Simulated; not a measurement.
# Photoemission of a AlN sheet with a substitutional Pt in every 18 sites, part 4 of 5

Aim: core-level components, unfolded bands and work function of a AlN sheet with a substitutional Pt in every 18 sites. Spin–orbit coupling is left out of the bands throughout.

DFT, PBE, plane-wave PAW, default files, scalar-relativistic.

So far, work function, upper face (eV): step 3 (relaxing the atoms) 3.55. Also gap on the path (eV): step 2 (the plain sheet) 2.91.

In doubt: the core-hole state may not be the lowest (step 5), which bears on core levels.

## Step 4: Bands, DOS and potential (continued)

Shapes are the site's partial DOS without matrix elements, which overweights lines from ligand s bands. Table of intensity by emission energy less the core level's binding energy, zero at the Fermi level; read off at these points; 7 of 10 lines; values in % of the unpolarised maximum:

| emission energy less the core level's binding energy (eV) | Pt L-beta5 | Al K-beta | Al K-beta, E along x | Al K-beta, E along y | Al K-beta, E along z | Al L2,3 | N K |
| --- | --- | --- | --- | --- | --- | --- | --- |
| -17.50 | 3.90 | 2.72 | 3.98 | 3.98 | 0.209 | 1.53 | 0.0785 |
| -17.00 | 4.19 | 4.15 | 6.10 | 6.10 | 0.249 | 2.66 | 0.0898 |
| -16.50 | 4.51 | 7.25 | 10.7 | 10.7 | 0.330 | 6.07 | 0.110 |
| -16.00 | 4.87 | 15.6 | 23.1 | 23.1 | 0.543 | 24.0 | 0.168 |
| -15.50 | 5.27 | 34.0 | 50.5 | 50.5 | 0.831 | 53.9 | 0.317 |
| -15.00 | 5.72 | 56.9 | 85.0 | 85.0 | 0.892 | 47.5 | 0.429 |
| -14.68 | 6.03 | 65.0 | 97.1 | 97.1 | 0.791 | 36.6 | 0.407 |
| -14.50 | 6.22 | 61.5 | 91.8 | 91.9 | 0.705 | 28.3 | 0.354 |
| -14.00 | 6.79 | 29.5 | 44.1 | 44.1 | 0.489 | 7.84 | 0.207 |
| -13.50 | 7.45 | 11.8 | 17.5 | 17.5 | 0.418 | 2.97 | 0.178 |
| -13.00 | 8.20 | 6.15 | 9.01 | 9.01 | 0.419 | 1.69 | 0.186 |
| -12.50 | 9.07 | 3.90 | 5.62 | 5.62 | 0.446 | 1.16 | 0.205 |
| -12.00 | 10.1 | 2.82 | 3.98 | 3.98 | 0.488 | 0.889 | 0.234 |
| -11.50 | 11.3 | 2.24 | 3.09 | 3.09 | 0.545 | 0.751 | 0.271 |
| -11.00 | 12.7 | 1.95 | 2.61 | 2.61 | 0.618 | 0.691 | 0.321 |
| -10.50 | 14.4 | 1.82 | 2.38 | 2.38 | 0.710 | 0.690 | 0.388 |
| -10.00 | 16.4 | 1.85 | 2.36 | 2.36 | 0.827 | 0.752 | 0.484 |
| -9.50 | 18.8 | 2.02 | 2.55 | 2.55 | 0.980 | 0.900 | 0.625 |
| -9.00 | 21.8 | 2.44 | 3.07 | 3.07 | 1.19 | 1.21 | 0.854 |
| -8.50 | 25.4 | 3.35 | 4.29 | 4.29 | 1.48 | 1.90 | 1.28 |
| -8.00 | 29.8 | 5.86 | 7.80 | 7.80 | 1.97 | 4.19 | 2.37 |
| -7.50 | 35.1 | 14.9 | 20.8 | 20.8 | 3.06 | 27.1 | 8.21 |
| -7.00 | 41.6 | 25.9 | 36.8 | 36.8 | 4.21 | 69.2 | 24.2 |
| -6.50 | 49.4 | 31.8 | 45.0 | 45.0 | 5.28 | 96.2 | 42.0 |
| -6.00 | 58.4 | 30.4 | 41.6 | 41.6 | 7.89 | 76.8 | 37.3 |
| -5.50 | 68.5 | 29.8 | 38.0 | 38.0 | 13.5 | 46.7 | 29.5 |
| -5.00 | 79.2 | 39.2 | 44.0 | 44.0 | 29.6 | 36.8 | 33.9 |
| -4.50 | 89.1 | 64.2 | 52.2 | 52.2 | 88.2 | 31.1 | 47.5 |
| -4.00 | 96.6 | 94.5 | 67.0 | 67.0 | 150 | 25.4 | 76.8 |
| -3.78 | 98.7 | 99.8 | 70.3 | 70.3 | 159 | 18.2 | 92.1 |
| -3.50 | 99.9 | 93.1 | 62.2 | 62.2 | 155 | 11.2 | 99.3 |
| -3.00 | 98.0 | 62.5 | 30.3 | 30.3 | 127 | 3.87 | 78.6 |
| -2.50 | 91.2 | 37.0 | 13.0 | 13.0 | 85.1 | 2.00 | 77.7 |
| -2.00 | 81.2 | 14.0 | 5.92 | 5.93 | 30.2 | 0.723 | 23.0 |
| -1.50 | 70.1 | 6.55 | 3.70 | 3.70 | 12.2 | 0.427 | 3.83 |
| -1.00 | 59.3 | 6.48 | 4.26 | 4.30 | 10.9 | 0.450 | 1.97 |
| -0.50 | 49.8 | 16.3 | 11.5 | 11.7 | 25.8 | 10.7 | 2.81 |
| 0.00 | 41.7 | 7.82 | 5.61 | 5.67 | 12.2 | 1.22 | 1.17 |
| 0.50 | 35.0 | 2.60 | 1.88 | 1.90 | 4.02 | 0.205 | 0.656 |
| 1.00 | 29.6 | 1.58 | 1.17 | 1.18 | 2.39 | 0.169 | 0.502 |

Sums over each group's atoms; left-over states aren't shared out by site. Site centres, by row:

| group | element | shell | occupied states | centre of occupied part (eV) | centre up to the window's top (eV) |
| --- | --- | --- | --- | --- | --- |
| centre | Pt | 6s | 1.052 | -3.696 | -1.496 |
| centre | Pt | 5d | 9.208 | -3.502 | -3.194 |
| centre | Al | 3s | 2.046 | -7.738 | -3.471 |
| centre | Al | 3p | 4.316 | -6.246 | -1.068 |
| next shell | N | 2s | 8.542 | -14.34 | -11.64 |
| next shell | N | 2p | 27.95 | -4.167 | -3.558 |
| far | Al | 3s | 3.426 | -9.049 | -3.581 |
| far | Al | 3p | 7.454 | -7.956 | -1.266 |
| far | N | 2s | 2.835 | -14.36 | -11.57 |
| far | N | 2p | 9.363 | -4.151 | -3.568 |

Window up to 4.4 eV. Shell moments, by row:

| element | shell | occupied states an atom | centre of occupied part (eV) | rms width of occupied part (eV) | centre up to the window's top (eV) | rms width up to the window's top (eV) |
| --- | --- | --- | --- | --- | --- | --- |
| Pt | 6s | 1.052 | -3.696 | 2.518 | -1.496 | 3.52 |
| Pt | 6p* | 0.7168 | -3.547 | 1.55 | 2.891 | 1.978 |
| Pt | 5d | 9.208 | -3.502 | 0.8321 | -3.194 | 1.473 |
| Al | 3s | 0.608 | -8.559 | 4.432 | -3.54 | 6.581 |
| Al | 3p | 1.308 | -7.329 | 5.024 | -1.194 | 6.149 |
| N | 2s | 1.422 | -14.34 | 2.245 | -11.62 | 6.615 |
| N | 2p | 4.665 | -4.163 | 1.504 | -3.56 | 2.482 |

Shapes are the site's partial DOS without matrix elements, which overweights lines from ligand s bands. Emission peaks, by row:

| line | energy (eV) | height (%) |
| --- | --- | --- |
| Pt L-beta5 | -3.45 | 100 |
| Al K-beta | -14.65 | 65.07 |
| Al K-beta | -6.3 | 32.7 |
| Al K-beta | -3.75 | 100 |
| Al K-beta | -0.4 | 17.26 |
| Al K-beta, E along x | -14.65 | 97.21 |
| Al K-beta, E along x | -6.35 | 46.06 |
| Al K-beta, E along x | -3.8 | 70.37 |
| Al K-beta, E along x | -0.4 | 12.23 |
| Al K-beta, E along y | -14.65 | 97.23 |
| Al K-beta, E along y | -6.35 | 46.05 |
| Al K-beta, E along y | -3.8 | 70.39 |
| Al K-beta, E along y | -0.4 | 12.4 |
| Al K-beta, E along z | -3.7 | 159.5 |
| Al K-beta, E along z | -0.4 | 27.14 |
| Al L2,3 | -15.4 | 54.54 |
| Al L2,3 | -6.35 | 100 |
| Al L2,3 | -0.4 | 12.44 |
| N K | -6.3 | 44.32 |
| N K | -3.55 | 100 |
| N K | -2.5 | 78.29 |
| N K, E along x | -6.3 | 65.64 |
| N K, E along x | -3.6 | 108.5 |
| N K, E along y | -6.3 | 65.65 |
| N K, E along y | -3.6 | 108.5 |
| N K, E along z | -2.45 | 215.7 |

Recipe: projected DOS times atomic cross section and asymmetry factor (linear light, 10° from the polarisation), occupied states only, Fermi edge at 77 K, a Lorentzian width of 0.1 eV growing by 0.03 eV per eV of binding energy, and a resolution of 0.35 eV. Each atom is damped by exp[−depth/(λ cos θ)], θ = 0° from the normal, λ from the universal curve. Curves are cut 10 eV under the photon energy, above any shell that the free atom's threshold puts out of reach, or at the lower edge of the window: 11.2 eV at 21.2 eV, 17.7 eV at 60 eV, 17.7 eV at 1486.7 eV and 17.7 eV at 9251.7 eV. A star in tables and legends marks shells that hold the states left over by the projection (0.9 % of the filled ones), a stand-in for orbitals that the files don't project on. Matrix elements of the solid and inelastic losses aren't modelled, nor non-dipole terms, which matter above 3 keV.

Share of each shell in the spectrum's area (%), by photon energy:

| shell | 21.2 eV | 60 eV | 1486.7 eV | 9251.7 eV |
| --- | --- | --- | --- | --- |
| Pt 6s | 0.0 | 0.0 | 1.1 | 5.3 |
| Pt 5d | 12.8 | 24.0 | 63.0 | 71.9 |
| Al 3s | 0.6 | 1.9 | 7.4 | 7.5 |
| Al 3p | 0.2 | 2.5 | 1.2 | 0.1 |
| N 2s | 0.0 | 14.3 | 25.2 | 14.2 |
| N 2p | 86.2 | 57.3 | 1.9 | 0.1 |

Cross sections used, in Mb an electron:

| shell | 21.2 eV | 60 eV | 1486.7 eV | 9251.7 eV |
| --- | --- | --- | --- | --- |
| Pt 6s | 0.067 | 0.011 | 2.6e-4 | 1.1e-5 |
| Pt 5d | 3.6 | 1.1 | 0.0022 | 2.2e-5 |
| Al 3s | 0.15 | 0.11 | 3.5e-4 | 2.9e-6 |
| Al 3p | 0.070 | 0.084 | 4.0e-5 | 5.9e-8 |
| N 2s | - | 0.42 | 5.8e-4 | 2.6e-6 |
| N 2p | 3.1 | 0.61 | 2.8e-5 | 2.1e-8 |

The largest force component on a free atom is 0.009 eV/Å, so the atoms are at rest for these settings too. At the Fermi level the DOS is 0.02 states/eV a cell, a small value.

## Step 5: Core holes

XPS shifts tell sites apart. Each chosen atom gets a core hole in a self-consistent pass of its own.

The input, input.yaml:

```yaml
crystal:
  lattice:
    - [9.378, 0.0, 0.0]
    - [-4.689, 8.1215862367, 0.0]
    - [0.0, 0.0, 14.6099874156]
  atoms:
    - { symbol: Pt_h, position: [0.2214929689, 0.1107940231, 0.5973853736], spin: 0.3 }
    - { symbol: Al_h, position: [0.7774810773, 0.5552029207, 0.4724789724] }
    - { symbol: "N", position: [0.8885803036, 0.1106424369, 0.4742118715] }
    - { symbol: Al_h, position: [0.4468835093, 0.2233470178, 0.4919676644], spin: 0.3 }
    - { symbol: Al, position: [0.4440087634, 0.8885674373, 0.4743477423] }
    - { symbol: N_h, position: [0.5549068136, 0.4440148386, 0.4745806747] }
    - { symbol: Al, position: [0.4440139185, 0.5552237335, 0.4742867933] }
    - { symbol: Al, position: [0.7773234531, 0.888553753, 0.4742693308] }
    - { symbol: "N", position: [0.2219145939, 0.7777842212, 0.4742456137] }
    - { symbol: "N", position: [0.5548782463, 0.1106825063, 0.4745539356] }
    - { symbol: N_h, position: [0.8884908442, 0.4441406469, 0.4718889558] }
    - { symbol: Al, position: [0.1094629506, 0.8861831769, 0.4912293995], spin: 0.3 }
    - { symbol: Al, position: [0.7774483264, 0.2220718543, 0.4724324259] }
    - { symbol: Al, position: [0.1105764034, 0.555177792, 0.4723148725] }
    - { symbol: "N", position: [0.8886265357, 0.777766384, 0.4742954877] }
    - { symbol: "N", position: [0.5551053771, 0.777447802, 0.4719576753] }
    - { symbol: Al, position: [0.109431588, 0.2230747814, 0.4910590748], spin: 0.3 }
    - { symbol: "N", position: [0.2219183238, 0.443908371, 0.4740256981] }
magnetization:
  spin_polarized: true
kpoints:
  mp_grid: { grid: [6, 6, 1] }
scf:
  occupations: { method: fermi_dirac, width: 0.03 }
  n_extra_bands: 14
hamiltonian:
  xc: pbe
  pseudopotentials: { kind: paw }
output:
  forces: true
  write_potential: true
  volumetric_format: []
  core_levels:
    shells: { Pt_h: "4f", Al_h: "2p", N_h: "1s" }
    counted_from: fermi_level
efield:
  axis: 3
  dipole_correction: true
```

The run is started by

```bash
$ dft run input.yaml --threads 4 --pin off --max-ram 14336MiB --backend cpu --events-out ev --progress --plain --runs-dir out
```

Numbers of over 12 decimals in the logs are rounded to 6 here.

What it wrote:

```text
[...]
Crystal: 18 atoms, lattice volume = 1112.759 Å³
Basis set: ecut = 420 eV, 21721 PW (Γ), exchange–correlation on 128×128×200 points (8 copies of the dense FFT grid, shifted against one another)
Bands: 57, of which v1, the nominal top of the filled ones, is band 43 counted from 1 (42 counted from 0)
Symmetry: 1 space group operations
k-points: 20 of 36 (time reversal used)
[...]
Starting moments: Σ|m| = 1.2 μB on 4 of 18 sites
[...]
SCF iter   1: F=—  HF=-20477.351709 eV  |F-HF|=—  |Δ(HF+E_count)|=         —  Δρ=4.29e-2 (↑4.29e-2 ↓4.24e-2)  dr2=1.20e2  dr2_m=4.69e-2  M=0.578 μB ∫|m|=0.583 μB  β_m=0.30  ethr=3.10e-3  p=-0.000 e·Å  D=-8.41e-9 V/Å  ΔV_dip=0.00 eV  dr2_dipole=4.59e-1  V_vac-E_F(+/−)=5.43/5.43 eV  ⟨swp⟩=9.0  Hψ=11704  notcnv=0  defer=3
[...]
SCF iter   7: F=—  HF=-20444.799076 eV  |F-HF|=—  |Δ(HF+E_count)|=   2.03e-2  Δρ=8.14e-4 (↑8.14e-4 ↓8.02e-4)  dr2=7.07e-3  dr2_m=5.12e-3  M=1.000 μB ∫|m|=1.053 μB  β_m=1.20  ethr=2.51e-5  p=-0.086 e·Å  D=-1.40e-2 V/Å  ΔV_dip=0.20 eV  dr2_dipole=1.53e-4  V_vac-E_F(+/−)=3.58/3.37 eV  ⟨swp⟩=2.4  Hψ=3427  notcnv=0  defer=356
[...]
spin-set hold released at iteration 7 (site moments contracting): the magnetisation degrees of freedom join the quasi-Newton model from the next iteration; the mixer history was flushed
SCF iter   8: F=—  HF=-20444.823584 eV  |F-HF|=—  |Δ(HF+E_count)|=   2.45e-2  Δρ=3.18e-4 (↑3.18e-4 ↓2.90e-4)  dr2=4.52e-3  dr2_m=1.41e-4  M=1.000 μB ∫|m|=1.099 μB  β_m=0.34  ethr=8.32e-6  p=-0.086 e·Å  D=-1.41e-2 V/Å  ΔV_dip=0.21 eV  dr2_dipole=1.67e-4  V_vac-E_F(+/−)=3.56/3.35 eV  ⟨swp⟩=4.4  Hψ=4384  notcnv=0  defer=359
density mixer auto → msr1: gapped (density of states about μ 0.20 of a free-electron gas's, 110 screened modes)
SCF iter   9: F=—  HF=-20444.823637 eV  |F-HF|=—  |Δ(HF+E_count)|=   5.26e-5  Δρ=2.15e-4 (↑2.15e-4 ↓2.10e-4)  dr2=1.77e-3  dr2_m=1.82e-4  M=1.000 μB ∫|m|=1.112 μB  β_m=0.66  ethr=5.32e-6  p=-0.090 e·Å  D=-1.46e-2 V/Å  ΔV_dip=0.21 eV  dr2_dipole=4.41e-5  V_vac-E_F(+/−)=3.55/3.34 eV  ⟨swp⟩=2.5  Hψ=3444  notcnv=0  defer=356
[...]
SCF iter  17: F=-20444.824826 eV  HF=-20444.824826 eV  |F-HF|=7.60e-10  |Δ(HF+E_count)|=   3.04e-9  Δρ=1.08e-7 (↑1.08e-7 ↓9.96e-8)  dr2=2.33e-10  dr2_m=6.67e-11  M=1.000 μB ∫|m|=1.110 μB  ethr=5.60e-12  p=-0.090 e·Å  D=-1.47e-2 V/Å  ΔV_dip=0.21 eV  dr2_dipole=1.48e-11  V_vac-E_F(+/−)=3.55/3.34 eV  ⟨swp⟩=6.6  Hψ=13201  notcnv=0
SCF 1 converged in 17 iterations: F = -20444.824826 eV  dr2 = 2.33e-10
[...]
── core hole 1/5: 4f of Pt_h 0 ──
── 4f of Pt_h 0: 72.702 eV over the cell without the hole, in 13 iterations ──
── core hole 2/5: 2p of Al_h 1 ──
── 2p of Al_h 1: 73.904 eV over the cell without the hole, in 20 iterations ──
── core hole 3/5: 2p of Al_h 3 ──
── 2p of Al_h 3: 73.331 eV over the cell without the hole, in 40 iterations ──
── core hole 4/5: 1s of N_h 5 ──
── 1s of N_h 5: 396.101 eV over the cell without the hole, in 22 iterations ──
── core hole 5/5: 1s of N_h 10 ──
── 1s of N_h 10: 396.405 eV over the cell without the hole, in 22 iterations ──
SCF converged after 17 iterations
Magnetization: 1.0000 μB (43.0000 up, 42.0000 down)
Absolute magnetization: 1.1177 μB (∫|ρ↑−ρ↓|, with the PAW one-centre terms)
[...]
Per-site moments (μB) at R_I (Å): [(0.133591, 0.986807), (0.000848087, 0.743984), (0.010028, 0.744032), (0.00702741, 0.746709), (4.1358363661923714e-5, 0.744051), (0.0098187, 0.744078), (4.129917369975724e-5, 0.744057), (3.9892629309308695e-5, 0.744032), (0.00992092, 0.744051), (0.00982024, 0.744121), (0.000524172, 0.743972), (0.00739891, 0.746882), (0.000849308, 0.743972), (0.000854526, 0.744025), (0.010033, 0.744038), (0.000582694, 0.744595), (0.00742319, 0.746860), (0.00993886, 0.744057)]
Free energy (F): -20444.824826 eV
[...]
Internal energy: -20444.824824 eV  (E = F + TS)
E sigma→0 (E₀):  -20444.824825 eV
Entropy (-TS):   -0.000002 eV (-0.000 meV/atom)
Fermi energy:    -0.958740 eV
Dipole field:    D = -0.014704 V/Å  (p = -0.090421 e·Å, saw-weighted, corrected)
Work function:   Φ+ = 3.5526 eV   Φ− = 3.3378 eV
[...]
--- Forces (eV/Å), atoms counted from 1 ---
  atom   1  Pt_h     0.00054835    -0.00236318     0.00596206
  atom   2  Al_h    -0.00139093     0.00138598    -0.00179274
  atom   3  N       -0.00015499    -0.00011779    -0.00414483
  atom   4  Al_h     0.00062079     0.00090286    -0.00907535
  atom   5  Al       0.00030833     0.00219826     0.00590689
  atom   6  N_h      0.00148474     0.00278969    -0.00093314
  atom   7  Al       0.00057399     0.00065328     0.00593331
  atom   8  Al      -0.00105190    -0.00019607     0.00494532
  atom   9  N        0.00002859    -0.00159361    -0.00192781
  atom  10  N        0.00216971    -0.00183862     0.00040333
  atom  11  N_h      0.00009603     0.00065032    -0.00134789
  atom  12  Al       0.00242376    -0.00902070     0.00593754
  atom  13  Al       0.00110804    -0.00239560    -0.00194152
  atom  14  Al       0.00169010     0.00185691    -0.00600299
  atom  15  N       -0.00067613    -0.00061242    -0.00355119
  atom  16  N       -0.00024124    -0.00103870    -0.00465256
  atom  17  Al      -0.00532549     0.00689693     0.00673225
  atom  18  N       -0.00220326     0.00184414    -0.00045936
  max |Σ_I F_I| component: 8.67e-6 eV/Å
--- Band table (eV; the first three rows and the last of 40) ---
  k-point 0 ↑: bands = [... 39 lower, -3.8108, -3.3007, -3.1387, -1.4676, 0.0948, 0.1009, 0.2438, 1.4517, ... 10 higher]
  k-point 1 ↑: bands = [... 39 lower, -3.6623, -3.3121, -3.1709, -1.4389, -0.1080, 0.0650, 0.4590, 1.4817, ... 10 higher]
  k-point 2 ↑: bands = [... 39 lower, -3.4746, -3.3637, -3.2565, -1.3695, -0.3491, 0.0055, 0.7590, 1.4985, ... 10 higher]
  k-point 19 ↓: bands = [... 39 lower, -3.4532, -3.3426, -3.3082, -0.4787, -0.2966, 0.1569, 1.1230, 1.4122, ... 10 higher]
--- Core levels from the Fermi level, as differences alone (as output.core_levels.counted_from types it, but the bands leave a gap at the count of the electrons, taken for an insulator's: a denser mesh tells a metal's; a hole's nearest image at 9.4 Å) ---
  atom         alike  shell      binding/eV   shift/eV difference/eV images/eV   SCF
  Pt_h 0           1     4f               –     +0.000        72.702         –    13
  Al_h 1           1     2p               –     +0.000        73.904         –    20
  Al_h 3           1     2p               –     -0.573        73.331         –    40
  N_h 5            1     1s               –     +0.000       396.101         –    22
  N_h 10           1     1s               –     +0.304       396.405         –    22
  the dataset of Pt_h with a 4f hole: scattering error 0.004 eV; free atom: scalar-relativistic, large and small components
  the two lines of Pt_h's 4f: 4f5/2 +1.890 eV and 4f7/2 -1.418 eV off its levels, 3 : 4 in strength
  the dataset of Al_h with a 2p hole: scattering error 0.001 eV (0.004 eV in the local channel); free atom: scalar-relativistic, large and small components
  the two lines of Al_h's 2p: 2p1/2 +0.276 eV and 2p3/2 -0.138 eV off its levels, 1 : 2 in strength
  the dataset of N_h with a 1s hole: scattering error 0.002 eV (0.002 eV in the local channel); free atom: scalar-relativistic, large and small components
  Pt_h 0 4f: seeded_moment_not_kept, stability_check_not_made
  Al_h 1 2p: stability_check_not_made
  Al_h 3 2p: seeded_moment_not_kept, stability_check_not_made
  N_h 5 1s: seeded_moment_not_kept, stability_check_not_made
  N_h 10 1s: stability_check_not_made
```

Elapsed: 26 min, on 4 threads of Arm Neoverse V2, shared host; peak memory 5.4 GiB.

Numbers from this step:

```
gap by band count : 0.6644 eV
```

Levels are total-energy differences with one electron taken from the core. The input sends the electron to the Fermi level, but the cell has a gap, so it lands in the lowest empty state and these are excitation energies. The hole's nearest image is 9.4 Å away.

| atom | region | shell | level (eV) | shift (eV) | j lines (eV) | doubts |
| --- | --- | --- | --- | --- | --- | --- |
| Pt1 | centre | 4f | 72.70 | - | 74.59 / 71.28 | seeded moment not kept, stability check not made |
| Al2 | far | 2p | 73.90 | +0.57 | 74.18 / 73.77 | stability check not made |
| Al4 | centre | 2p | 73.33 | +0.00 | 73.61 / 73.19 | seeded moment not kept, stability check not made |
| N6 | next shell | 1s | 396.10 | -0.30 | - | seeded moment not kept, stability check not made |
| N11 | far | 1s | 396.40 | +0.00 | - | stability check not made |

Levels of p, d and f shells are means over their two j lines, weighted by degeneracy; the splitting comes from the atom's own solve. Shifts count from the last listed atom of each element.

The Al 2p lines of the listed atoms alone (other atoms of the cell aren't counted), as Gaussians 0.8 eV wide, no depth weighting. The intensity by Al 2p level; read off at these points:

| Al 2p level (eV) | intensity (%) |
| --- | --- |
| 71.80 | 0.0113 |
| 72.00 | 0.107 |
| 72.20 | 0.710 |
| 72.40 | 3.36 |
| 72.60 | 11.4 |
| 72.80 | 28.1 |
| 73.00 | 51.8 |
| 73.20 | 75.3 |
| 73.40 | 92.4 |
| 73.60 | 99.9 |
| 73.63 | 100.0 |
| 73.80 | 94.8 |
| 74.00 | 77.1 |
| 74.20 | 53.3 |
| 74.40 | 30.8 |
| 74.60 | 14.5 |
| 74.80 | 5.29 |
| 75.00 | 1.44 |
| 75.20 | 0.284 |
| 75.40 | 0.0403 |
| 75.60 | 0.00407 |

The N 1s lines of the listed atoms alone (other atoms of the cell aren't counted), as Gaussians 0.5 eV wide, no depth weighting. The intensity by N 1s level; read off at these points:

N 1s level (eV), intensity (%) and a bar:
```
   395.20          0 
   395.30          0 
   395.40          0 
   395.50          1 
   395.60          4 #
   395.70         11 ###
   395.80         25 #######
   395.90         45 ##############
   396.00         68 ####################
   396.10         88 ##########################
   396.20         99 ##############################
   396.26        100 ##############################
   396.30         99 ##############################
   396.40         89 ###########################
   396.50         69 #####################
   396.60         46 ##############
   396.70         26 ########
   396.80         12 ####
   396.90          4 #
   397.00          1 
   397.10          0 
   397.20          0 
   397.30          0
```

The cell carries a net spin moment of 1.00 μB and an absolute one of 1.12 μB.

(Part 4 of 5 ends here.)

[Logs are printed without paths, hosts, clocks, repeated set-up lines and the standing remarks that a program may print on its own settings, such as how far it seeks lower states.]

[Hosts, paths, dates, database ids (printed as entryN), source tags and the programs' standing remarks are cut or masked in the printed files.]

[Maps of the electrostatic potential energy from the program leave out the sawtooth potential of an applied field or a dipole correction, so their vacuum need not be flat; work functions include it.]
